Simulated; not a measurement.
# Au(100) + 4 layers Ag(100) / 5.0 Å vacuum / Au(100) under bias

Aim: the current through Au(100) + 4 layers Ag(100) / 5.0 Å vacuum / Au(100) against voltage, with the density solved under bias.

Method: plane-wave DFT, PBE, PAW files; density and current solved under bias between two reservoirs (Landauer), atoms on ideal sites.

## 1. The starting structure

The cell holds 28 atoms: 24 Au and 4 Ag. Its edges and angles: a = 2.884 Å, b = 2.884 Å, c = 72.059 Å, α = 90.0°, β = 90.0°, γ = 90.0°. It derives from Au and Ag. Regions: left lead, 16 atoms (12 Au and 4 Ag); right lead, 12 atoms (12 Au). Vacuum lies along c.

## 2. Under bias

The density is solved on a 7×7 mesh with one point along the slab's normal, since vacuum closes the cell; the transmission takes a finer 14×14 mesh, because tunnelling weighs small parts of the zone. The current is taken at 300 K, and the energy step of 0.036 eV resolves that Fermi function; the density is filled with the wider smearing of 0.1 eV, which the coarser mesh needs. The outer part of each lead acts as a reservoir. Both signs of the bias are run because the two electrodes differ.

Contents of input.yaml:

```yaml
crystal:
  lattice:
    - [2.8837582304, 0.0, 0.0]
    - [0.0, 2.8837582304, 0.0]
    - [0.0, 0.0, 72.0590689145]
  atoms:
    - { symbol: Au, position: [0.0, 0.0, 0.0971425263] }
    - { symbol: Au, position: [0.5, 0.5, 0.1254404912] }
    - { symbol: Au, position: [0.0, 0.0, 0.1537384561] }
    - { symbol: Au, position: [0.5, 0.5, 0.1820364209] }
    - { symbol: Au, position: [0.0, 0.0, 0.2103343858] }
    - { symbol: Au, position: [0.5, 0.5, 0.2386323506] }
    - { symbol: Au, position: [0.0, 0.0, 0.2669303155] }
    - { symbol: Au, position: [0.5, 0.5, 0.2952282804] }
    - { symbol: Au, position: [0.0, 0.0, 0.3235262452] }
    - { symbol: Au, position: [0.5, 0.5, 0.3518242101] }
    - { symbol: Au, position: [0.0, 0.0, 0.3801221749] }
    - { symbol: Au, position: [0.5, 0.5, 0.4084201398] }
    - { symbol: Ag, position: [0.0, 0.0, 0.4368010107] }
    - { symbol: Ag, position: [0.5, 0.5, 0.4652647876] }
    - { symbol: Ag, position: [0.0, 0.0, 0.4937285645] }
    - { symbol: Ag, position: [0.5, 0.5, 0.5221923414] }
    - { symbol: Au, position: [0.5, 0.5, 0.5915798602] }
    - { symbol: Au, position: [0.0, 0.0, 0.6198778251] }
    - { symbol: Au, position: [0.5, 0.5, 0.6481757899] }
    - { symbol: Au, position: [0.0, 0.0, 0.6764737548] }
    - { symbol: Au, position: [0.5, 0.5, 0.7047717196] }
    - { symbol: Au, position: [0.0, 0.0, 0.7330696845] }
    - { symbol: Au, position: [0.5, 0.5, 0.7613676494] }
    - { symbol: Au, position: [0.0, 0.0, 0.7896656142] }
    - { symbol: Au, position: [0.5, 0.5, 0.8179635791] }
    - { symbol: Au, position: [0.0, 0.0, 0.8462615439] }
    - { symbol: Au, position: [0.5, 0.5, 0.8745595088] }
    - { symbol: Au, position: [0.0, 0.0, 0.9028574737] }
kpoints:
  mp_grid: { grid: [7, 7, 1] }
hamiltonian:
  xc: pbe
scf:
  occupations: { method: fermi_dirac, width: 0.1 }
  max_iter: 80
output:
  current_voltage:
    leads: [[5, 7], [21, 23]]
    bias: [0.5, -0.5, 1.0, -1.0]
    kmesh: [14, 14]
    de: 0.036
    electrode_ends: [15, 16]
  write_potential: true
  write_density: true
  volumetric_format: npy
  elf: true
```

Run with:

```console
$ dft run input.yaml --threads 4 --pin off --max-ram 15360MiB --backend cpu --events-out ev --progress --plain --runs-dir out
```

Numbers of over 12 decimals in the logs are rounded to 6 here.

Log:

```text
Engine: dft, aarch64-unknown-linux-gnu
Pseudopotentials: kind: paw
Pseudopotential: Au, paw, valence charge 19, recommended cutoff 420 eV (normal), Au.paw
Pseudopotential: Ag, paw, valence charge 19, recommended cutoff 420 eV (normal), Ag.paw
Functional definition: PBE
  parameter kappa = 0.804
  parameter beta = 0.066725
  exchange = pbe_x(kappa = kappa, mu = beta*pi^2/3)
  correlation = pbe_c(beta = beta)
Crystal: 28 atoms, lattice volume = 599.248 Å³
Basis set: ecut = 420 eV, 11653 PW (Γ)
Bands: 320, of which v1, the nominal top of the filled ones, is band 266 counted from 1 (265 counted from 0)
Symmetry: 8 space group operations
Space group: P4mm (ITA 99), of the structure as read, at distance tolerance 8.4e-5 Å
k-points: 10 of 49
Non-local potential: Au, projectors of the file, l = 0: 3, l = 1: 2, l = 2: 2, l = 3: 1
Non-local potential: Ag, projectors of the file, l = 0: 3, l = 1: 2, l = 2: 2, l = 3: 1
PAW form: soft (Blöchl's): semilocal exchange-correlation on the pseudo side does not see the compensation charge
PAW one-centre angular grid: Au, 590 points (default); XC on 64 Gauss nodes
PAW one-centre angular grid: Ag, 590 points (default); XC on 64 Gauss nodes
Initial density: superposition of atomic densities (neutral atoms: chi_scale 0, normalization atom), corrected by the library's trained network
Initial wavefunctions: pseudopotential atomic-orbital guess
Functional: x = pbe(κ = 0.804, μ = 0.219515), c = pbe(β = 0.066725)
SCF iter   1: F=—  HF=-345944.546630 eV  |F-HF|=—  |Δ(HF+E_count)|=         —  Δρ=5.14e-3  dr2=3.87e1  ethr=1.77e-3  ⟨swp⟩=5.7  Hψ=11551  notcnv=0  defer=248
preconditioner: auto → LDOS  [metal: Δε(μ)=0.013 eV  Ē_g=10.159 eV  σ=0.100 eV  W_gap=0.03  n_scr=200 (ndim 8)  ℏωp=26.6 eV  f_vac=0.189  D(μ)=7.13/eV (n_scr^D=32)  β→1.0]
SCF iter   2: F=—  HF=-345944.283525 eV  |F-HF|=—  |Δ(HF+E_count)|=   2.63e-1  Δρ=1.97e-3  dr2=2.33e-1  ethr=1.77e-3  ⟨swp⟩=1.5  Hψ=3711  notcnv=0  defer=272
SCF iter   3: F=—  HF=-345944.272540 eV  |F-HF|=—  |Δ(HF+E_count)|=   1.10e-2  Δρ=1.23e-3  dr2=2.43e-2  ethr=4.37e-5  ⟨swp⟩=2.1  Hψ=4337  notcnv=0  defer=298
SCF iter   4: F=—  HF=-345944.268484 eV  |F-HF|=—  |Δ(HF+E_count)|=   4.06e-3  Δρ=3.51e-4  dr2=1.96e-3  ethr=4.56e-6  ⟨swp⟩=2.4  Hψ=4787  notcnv=0  defer=296
SCF iter   5: F=—  HF=-345944.268114 eV  |F-HF|=—  |Δ(HF+E_count)|=   3.71e-4  Δρ=7.40e-5  dr2=1.53e-4  ethr=3.68e-7  ⟨swp⟩=3.0  Hψ=5229  notcnv=0  defer=296
SCF iter   6: F=—  HF=-345944.268147 eV  |F-HF|=—  |Δ(HF+E_count)|=   3.35e-5  Δρ=1.95e-5  dr2=1.56e-5  ethr=2.87e-8  ⟨swp⟩=2.0  Hψ=4513  notcnv=0  defer=296
SCF iter   7: F=—  HF=-345944.268329 eV  |F-HF|=—  |Δ(HF+E_count)|=   1.82e-4  Δρ=6.50e-6  dr2=1.06e-6  ethr=2.94e-9  ⟨swp⟩=2.0  Hψ=4571  notcnv=0  defer=296
SCF iter   8: F=-345944.268329 eV  HF=-345944.268329 eV  |F-HF|=3.21e-8  |Δ(HF+E_count)|=   1.43e-7  Δρ=1.95e-6  dr2=7.07e-8  ethr=1.88e-11  ⟨swp⟩=14.1  Hψ=14903  notcnv=0
SCF 1 converged in 8 iterations: F = -345944.268329 eV  dr2 = 7.07e-8
  greatest PAW one-centre occupation: 1.000 electrons in one spin orbital (limit 2), on the Ag atom at site 13 (counted from 0), in its partial waves of l = 0
bias +0 V, iteration  1: dr2 1.74e-1 eV, mean Fermi level 15.0023 eV
bias +0 V, iteration  2: dr2 6.91e-3 eV, mean Fermi level 14.9995 eV
bias +0 V, iteration  3: dr2 1.10e-3 eV, mean Fermi level 15.0011 eV
bias +0 V, iteration  4: dr2 5.72e-5 eV, mean Fermi level 15.0015 eV
bias +0 V, iteration  5: dr2 7.20e-6 eV, mean Fermi level 15.0015 eV
bias +0 V, iteration  6: dr2 3.53e-7 eV, mean Fermi level 15.0015 eV
bias +0 V, iteration  7: dr2 2.28e-8 eV, mean Fermi level 15.0015 eV
bias +0.5 V, iteration  1: dr2 5.41e1 eV, mean Fermi level 14.9843 eV
bias +0.5 V, iteration  2: dr2 1.17e1 eV, mean Fermi level 14.9754 eV
bias +0.5 V, iteration  3: dr2 7.23e-3 eV, mean Fermi level 14.9757 eV
bias +0.5 V, iteration  4: dr2 1.64e-3 eV, mean Fermi level 14.9745 eV
bias +0.5 V, iteration  5: dr2 3.46e-5 eV, mean Fermi level 14.9743 eV
bias +0.5 V, iteration  6: dr2 6.12e-6 eV, mean Fermi level 14.9743 eV
bias +0.5 V, iteration  7: dr2 7.62e-7 eV, mean Fermi level 14.9742 eV
bias +0.5 V, iteration  8: dr2 8.98e-8 eV, mean Fermi level 14.9742 eV
bias -0.5 V, iteration  1: dr2 9.73e-5 eV, mean Fermi level 15.0289 eV
bias -0.5 V, iteration  2: dr2 7.93e-6 eV, mean Fermi level 15.0291 eV
bias -0.5 V, iteration  3: dr2 1.87e-6 eV, mean Fermi level 15.0292 eV
bias -0.5 V, iteration  4: dr2 1.97e-7 eV, mean Fermi level 15.0293 eV
bias -0.5 V, iteration  5: dr2 1.94e-8 eV, mean Fermi level 15.0293 eV
bias +1 V, iteration  1: dr2 1.83e-3 eV, mean Fermi level 14.9445 eV
bias +1 V, iteration  2: dr2 2.28e-4 eV, mean Fermi level 14.9454 eV
bias +1 V, iteration  3: dr2 1.68e-5 eV, mean Fermi level 14.9455 eV
bias +1 V, iteration  4: dr2 1.24e-6 eV, mean Fermi level 14.9457 eV
bias +1 V, iteration  5: dr2 9.10e-8 eV, mean Fermi level 14.9457 eV
bias -1 V, iteration  1: dr2 3.05e-3 eV, mean Fermi level 15.0572 eV
bias -1 V, iteration  2: dr2 4.47e-4 eV, mean Fermi level 15.0567 eV
bias -1 V, iteration  3: dr2 5.20e-5 eV, mean Fermi level 15.0570 eV
bias -1 V, iteration  4: dr2 2.12e-6 eV, mean Fermi level 15.0571 eV
bias -1 V, iteration  5: dr2 1.11e-7 eV, mean Fermi level 15.0571 eV
bias -1 V, iteration  6: dr2 4.00e-8 eV, mean Fermi level 15.0570 eV
transmission: 166 of 1656 steps passed
transmission: 334 of 1656 steps passed
[...]
transmission: 1764 of 1764 steps passed
WARN: The output density's exchange-correlation potential varies sharply where the density is thin. Do not read a vacuum level from v_tot or v_xc, or from such a field of the output density. On a cell that repeats whose density bears no net charge and no dipole along the vacuum's axis use v_es (v_loc + v_h of the components); under efield.dipole_correction with no amplitude use v_es + v_field, which holds any externa [...]
SCF converged after 8 iterations
Free energy (F): -345944.268329 eV
Harris-Foulkes:  -345944.268329 eV  (|F-HF|=3.21e-8)
Internal energy: -345944.032857 eV  (E = F + TS)
E sigma→0 (E₀):  -345944.150593 eV
Entropy (-TS):   -0.235471 eV (-8.410 meV/atom)
Fermi energy:    14.983268 eV
--- Per-component energies (eV) ---
  E_band       = -8598.058337
  E_kinetic    = 16633.627538
  E_local      = -896797.038285  (includes V_loc(G=0)·N_el)
  E_nonlocal   = 2103.087662
  E_hartree    = 443667.910371
  E_xc         = -6213.806736
  E_vxc        = -7548.039064  (∫ρ·V_xc dr)
  E_paw        = -248571.044946  (= ΣΔE_a)
  E_vpaw       = -10325.553760  (= ΣTr[D̂ρ^β])
  E_aug_tail   = 0.036938  (compensation charges beyond the density's cutoff)
  E_ewald      = 343233.194600
  E_smearing   = -0.235471  (= −TS)
  E_closure    = -0.000000  (closes the sum)
  Σ components = -345944.268329   (vs F -345944.268329, Δ=0.00e0)
--- Band table (eV; the first three rows and the last of 10) ---
  k-point 0: bands = [... 262 lower, 13.2134, 13.2134, 13.2283, 13.2386, 13.2450, 13.2896, 13.2896, 13.3545, ... 50 higher]
  k-point 1: bands = [... 262 lower, 13.1219, 13.1553, 13.1856, 13.1979, 13.2389, 13.3236, 13.3317, 13.3400, ... 50 higher]
  k-point 2: bands = [... 262 lower, 13.1004, 13.2178, 13.2290, 13.2361, 13.4114, 13.5182, 14.1214, 14.4199, ... 50 higher]
  k-point 9: bands = [... 262 lower, 17.1202, 17.4369, 17.4834, 17.6703, 17.6911, 17.9405, 17.9870, 18.2262, ... 50 higher]
--- Current–voltage curve ---
  leads      : [5, 7] from 7.00 to 29.43 and [21, 23] from 42.63 to 65.06 Å, reservoirs outside 21.27 and 50.79
  electrodes : end at 37.63 and 42.63 Å
  density    : 337 bands, filled at a thermal energy of 1.000e-1 eV; current at 300 K
  bias (V)   current (A)   every other point   every other energy   edges, levels   drop (V)   electrons moved   misfit (meV)   iterations
        +0      0.0000e0            0.0000e0             0.0000e0        0.0000e0     +0.000            0.00e0          185.9   7
      +0.5     1.7762e-6           1.8148e-6            1.7761e-6      2.3497e-10     +0.480           8.94e-3          188.4   8
      -0.5    -1.7785e-6          -1.7897e-6           -1.7785e-6      1.0233e-11     -0.479          -8.89e-3          182.6   5
        +1     3.5755e-6           3.5640e-6            3.5754e-6      4.9365e-12     +0.958           1.75e-2          192.6   5
        -1    -3.6349e-6          -3.5342e-6           -3.6350e-6      2.0623e-12     -0.959          -1.77e-2          178.8   6
  At 0 V the conductance is 3.5364e-6 S, 4.2525e13 S/m².
```

Run time: 20 min. Hardware: 4 threads of Arm Neoverse V1, shared host; peak memory 5 GiB; 72 min of CPU time.

This step gave:

```yaml
free_energy: -345944.2683 eV
energy_at_zero_smearing: -345944.1506 eV
fermi_energy: 14.98 eV
conductance_at_0_v: 4.25e13 S/m²
conductance_at_0_v_per_cell: 0.04564 G₀
current_at_0p5_v: 1.78e-6 A
voltage_drop_at_0p5_v: 0.4804 V
current_at_minus_0p5_v: -1.78e-6 A
voltage_drop_at_minus_0p5_v: -0.4793 V
current_at_1_v: 3.58e-6 A
voltage_drop_at_1_v: 0.9576 V
current_at_minus_1_v: -3.63e-6 A
voltage_drop_at_minus_1_v: -0.9592 V
cell_area: 8.316 Å²
i_v_at_the_lowest_positive_bias_per_cell: 0.04585 G₀
```

Cell area 8.316 Å². Current through one cell, I against bias:

```
bias (V)  current through one cell, I (μA)
  -1.000                             -3.63
  -0.500                             -1.78
   0.000                                 0
   0.500                              1.78
   1.000                              3.58
```

Curves for up to five of the biases; the window between the two Fermi levels is ±V/2. Transmission per spin, zone mean against energy, zero at the mean Fermi level; read off at these points:

```
energy (eV)     0 V   0.5 V  -0.5 V     1 V    -1 V
     -0.792       -       -       -  0.0275  0.0317
     -0.720       -       -       -  0.0290  0.0322
     -0.648       -       -       -  0.0304  0.0327
     -0.612       -       -       -  0.0311  0.0333
     -0.540       -  0.0332  0.0342  0.0324  0.0343
     -0.468       -  0.0346  0.0354  0.0339  0.0356
     -0.396       -  0.0359  0.0365  0.0344  0.0365
     -0.360       -  0.0368  0.0373  0.0364  0.0375
     -0.288  0.0387  0.0384  0.0388  0.0382  0.0390
     -0.216  0.0403  0.0401  0.0404  0.0392  0.0399
     -0.144  0.0420  0.0418  0.0418  0.0415  0.0422
     -0.108  0.0428  0.0428  0.0428  0.0425  0.0432
     -0.036  0.0447  0.0449  0.0447  0.0445  0.0451
      0.000  0.0456  0.0453  0.0459  0.0455  0.0461
      0.036  0.0466  0.0465  0.0465  0.0466  0.0472
      0.108  0.0487  0.0488  0.0488  0.0487  0.0492
      0.144  0.0498  0.0499  0.0499  0.0497  0.0490
      0.216  0.0521  0.0522  0.0523  0.0523  0.0527
      0.288  0.0543  0.0546  0.0549  0.0547  0.0551
      0.360       -  0.0573  0.0576  0.0572  0.0575
      0.396       -  0.0586  0.0590  0.0583  0.0588
      0.468       -  0.0612  0.0622  0.0590  0.0605
      0.540       -  0.0646  0.0647  0.0617  0.0633
      0.612       -       -       -  0.0648  0.0667
      0.648       -       -       -  0.0661  0.0681
      0.720       -       -       -  0.0697  0.0702
      0.792       -       -       -  0.0733  0.0743
```

Open channels of the leads at 0 V, zone mean against energy, zero at the Fermi level:

```
energy (eV)  channels left  channels right
     -0.288          0.903           0.883
     -0.252          0.862           0.862
     -0.216          0.862           0.862
     -0.180          0.883           0.883
     -0.144          0.903           0.903
     -0.108          0.903           0.903
     -0.072          0.903           0.903
     -0.036          0.903           0.903
      0.000          0.923           0.944
      0.036          0.944           0.944
      0.072          0.944           0.944
      0.108          0.944           0.944
      0.144          0.944           0.944
      0.180          0.944           0.944
      0.216          0.944           0.964
      0.252          0.944           0.985
      0.288          0.985           0.985
```

Hartree potential energy less that at 0 V, planar mean against z:

```
z (Å)  0.5 V (eV)  -0.5 V (eV)  1 V (eV)  -1 V (eV)
  0.0     -0.0315       0.0242   -0.0617     0.0485
  2.5      0.0829      -0.0899     0.165     -0.178
  5.0       0.193       -0.196     0.385     -0.392
  7.5       0.221       -0.220     0.441     -0.440
 10.0       0.221       -0.220     0.441     -0.442
 12.5       0.220       -0.220     0.437     -0.441
 15.0       0.217       -0.217     0.432     -0.435
 17.5       0.215       -0.213     0.428     -0.427
 20.0       0.213       -0.211     0.424     -0.422
 22.5       0.213       -0.211     0.425     -0.423
 25.0       0.214       -0.213     0.426     -0.427
 27.5       0.215       -0.215     0.428     -0.430
 30.0       0.214       -0.214     0.425     -0.426
 32.5       0.213       -0.214     0.425     -0.426
 35.0       0.213       -0.213     0.424     -0.424
 37.5       0.214       -0.213     0.426     -0.426
 40.0    -0.00160       0.0117    0.0124     0.0330
 42.5      -0.265        0.264    -0.526      0.528
 45.0      -0.265        0.265    -0.527      0.529
 47.5      -0.267        0.267    -0.531      0.534
 50.0      -0.266        0.267    -0.530      0.535
 52.5      -0.268        0.268    -0.536      0.537
 55.0      -0.269        0.271    -0.539      0.541
 57.5      -0.273        0.273    -0.548      0.545
 60.0      -0.276        0.276    -0.553      0.551
 62.5      -0.274        0.277    -0.551      0.553
 65.0      -0.276        0.277    -0.553      0.553
 67.5      -0.236        0.231    -0.469      0.460
 70.0      -0.126        0.118    -0.248      0.236
```

Valence density in the ca plane at fractional y = 0.000, with atoms of Au and Ag within 0.2 Å of it. It is the smooth field of the valence electrons, not physical close to the nuclei.

Ten steps, logarithmic in the rise over the least value, from '0' (0 e/Å³) to '9' (18 e/Å³), each cell a mean:
```
74110113699741100000000000000012478873111114
52111112467521110000000000001111357652111112
21111111233211111000000000011111233321111111
11111111111111111100000000011111112211111111
11111111122111111100000000011111122221111111
32111111355421111000000000001111245542111112
63111112688731100000000000000111468863111113
74110013799841100000000000000012579974110124
```
Columns run along c (16.0 Å, from fractional 0.45 to 0.67 of the cell), rows up along a (2.9 Å). Atoms in or near the plane, at fractional coordinates: Ag at (0.49, 0.00), Au at (0.62, 0.00).

ELF in the ca plane at fractional y = 0.000, with atoms of Au and Ag within 0.2 Å of it. It is the smooth field of the valence electrons, not physical close to the nuclei.

Ten even steps from '0' (0.11) to '9' (0.82), each cell a mean:
```
46776310001357764100001478741000013687510000
24554210001245542100000245420000002455210000
12332111111122321111110012111000011121101000
11111111111111111111111000011100011000011000
11221111111112211111111001111100011111011000
13443110001134432101100134310000001243100000
35665210001256653100001367631000013576410000
46886310001368864100001589741000014798520000
```
Columns run along c (16.0 Å, from fractional 0.31 to 0.53 of the cell), rows up along a (2.9 Å). Atoms in or near the plane, at fractional coordinates: Au at (0.32, 0.00), Au at (0.38, 0.00), Ag at (0.44, 0.00), Ag at (0.49, 0.00).

Electrostatic potential energy in the ca plane at fractional y = 0.000, with atoms of Au and Ag within 0.2 Å of it. With pseudopotentials it is smooth inside the atoms' cores, unlike the true potential.

Values in eV, 5 rows by 16 columns, each cell a mean:
```
  1  18  12 -19  -1  18  19  19  20  20  19  10 -27  -6  18  11
 13  16  16   5  13  17  18  19  20  19  17  16   2  12  16  16
 16  16  17  15  16  16  17  19  20  19  16  17  14  16  15  16
 10  17  15  -4   8  17  18  19  20  19  18  14 -11   6  17  15
 -1  18  10 -23  -4  18  19  20  20  20  19   8 -28 -10  18  10
```
Columns run along c (16.0 Å, from fractional 0.45 to 0.67 of the cell; values clipped at the 3rd and 97th percentile), rows up along a (2.9 Å). Atoms in or near the plane, at fractional coordinates: Ag at (0.49, 0.00), Au at (0.62, 0.00).

The biased cycles converged, and the potential of a lead differs from one period to the next by at most 193 meV, more than the few hundredths of an eV wanted.

By hand: at 1 V the transmission averages 0.0461 per spin between −V/2 and V/2, so I ≈ G0 T V = 7.748×10⁻⁵ S × 0.0461 × 1 V = 3.6e-6 A, against 3.6e-6 A from the program's sum.

## 3. Differences of the sweep

This step: plane-wave DFT, PBE, PAW files; density and current solved under bias between two reservoirs (Landauer), differences of the sweep.

dI/dV by differences against bias:

```
bias (V)  dI/dV by differences (G0 a cell)
  -0.750                            0.0479
  -0.250                            0.0459
   0.250                            0.0458
   0.750                            0.0464
```

Rectification, by row:

```
|V| (V)  I(+V) / |I(-V)|
    0.5           0.9987
      1           0.9836
```

## 4. Results

```json
{
  "conductance at 0 V": "4.3e13 S/m²",
  "current density at -1 V": "-4.37e13 A/m²",
  "current density at -0.5 V": "-2.14e13 A/m²",
  "current density at 0.5 V": "2.14e13 A/m²",
  "current density at 1 V": "4.30e13 A/m²",
  "voltage drop at 1 V": "0.958 V"
}
```

**Reading.** The junction passes 4.3e13 A/m² at 1 V and has a conductance of 4.3e13 S/m² at 0 V. With 0.046 G0 per surface cell the junction is in the tunnelling regime. 95.8 % of the bias falls between the cuts in the two leads at 1 V, the rest at the reservoirs. From 0.5 to 1 V in size, I/V changes by a factor of 1.0 on the positive branch (near linear) and 1.0 on the negative one (near linear). At ±1 V the two directions differ by 1.7 % (0.84 % on the half mesh), too little to show a rectification. The leads' potential fails to repeat by up to 193 meV, more than the few hundredths of an eV wanted. On every other k-point the current differs by up to 2.8 % (at -1 V), a sign, though no proof, that the mesh serves. Spin-orbit coupling is left out, which matters for Au.

[Logs are printed without paths, hosts, clocks, repeated set-up lines and the standing remarks that a program may print on its own settings, such as how far it seeks lower states.]

[Hosts, paths, dates, database ids (printed as entryN), source tags and the programs' standing remarks are cut or masked in the printed files.]
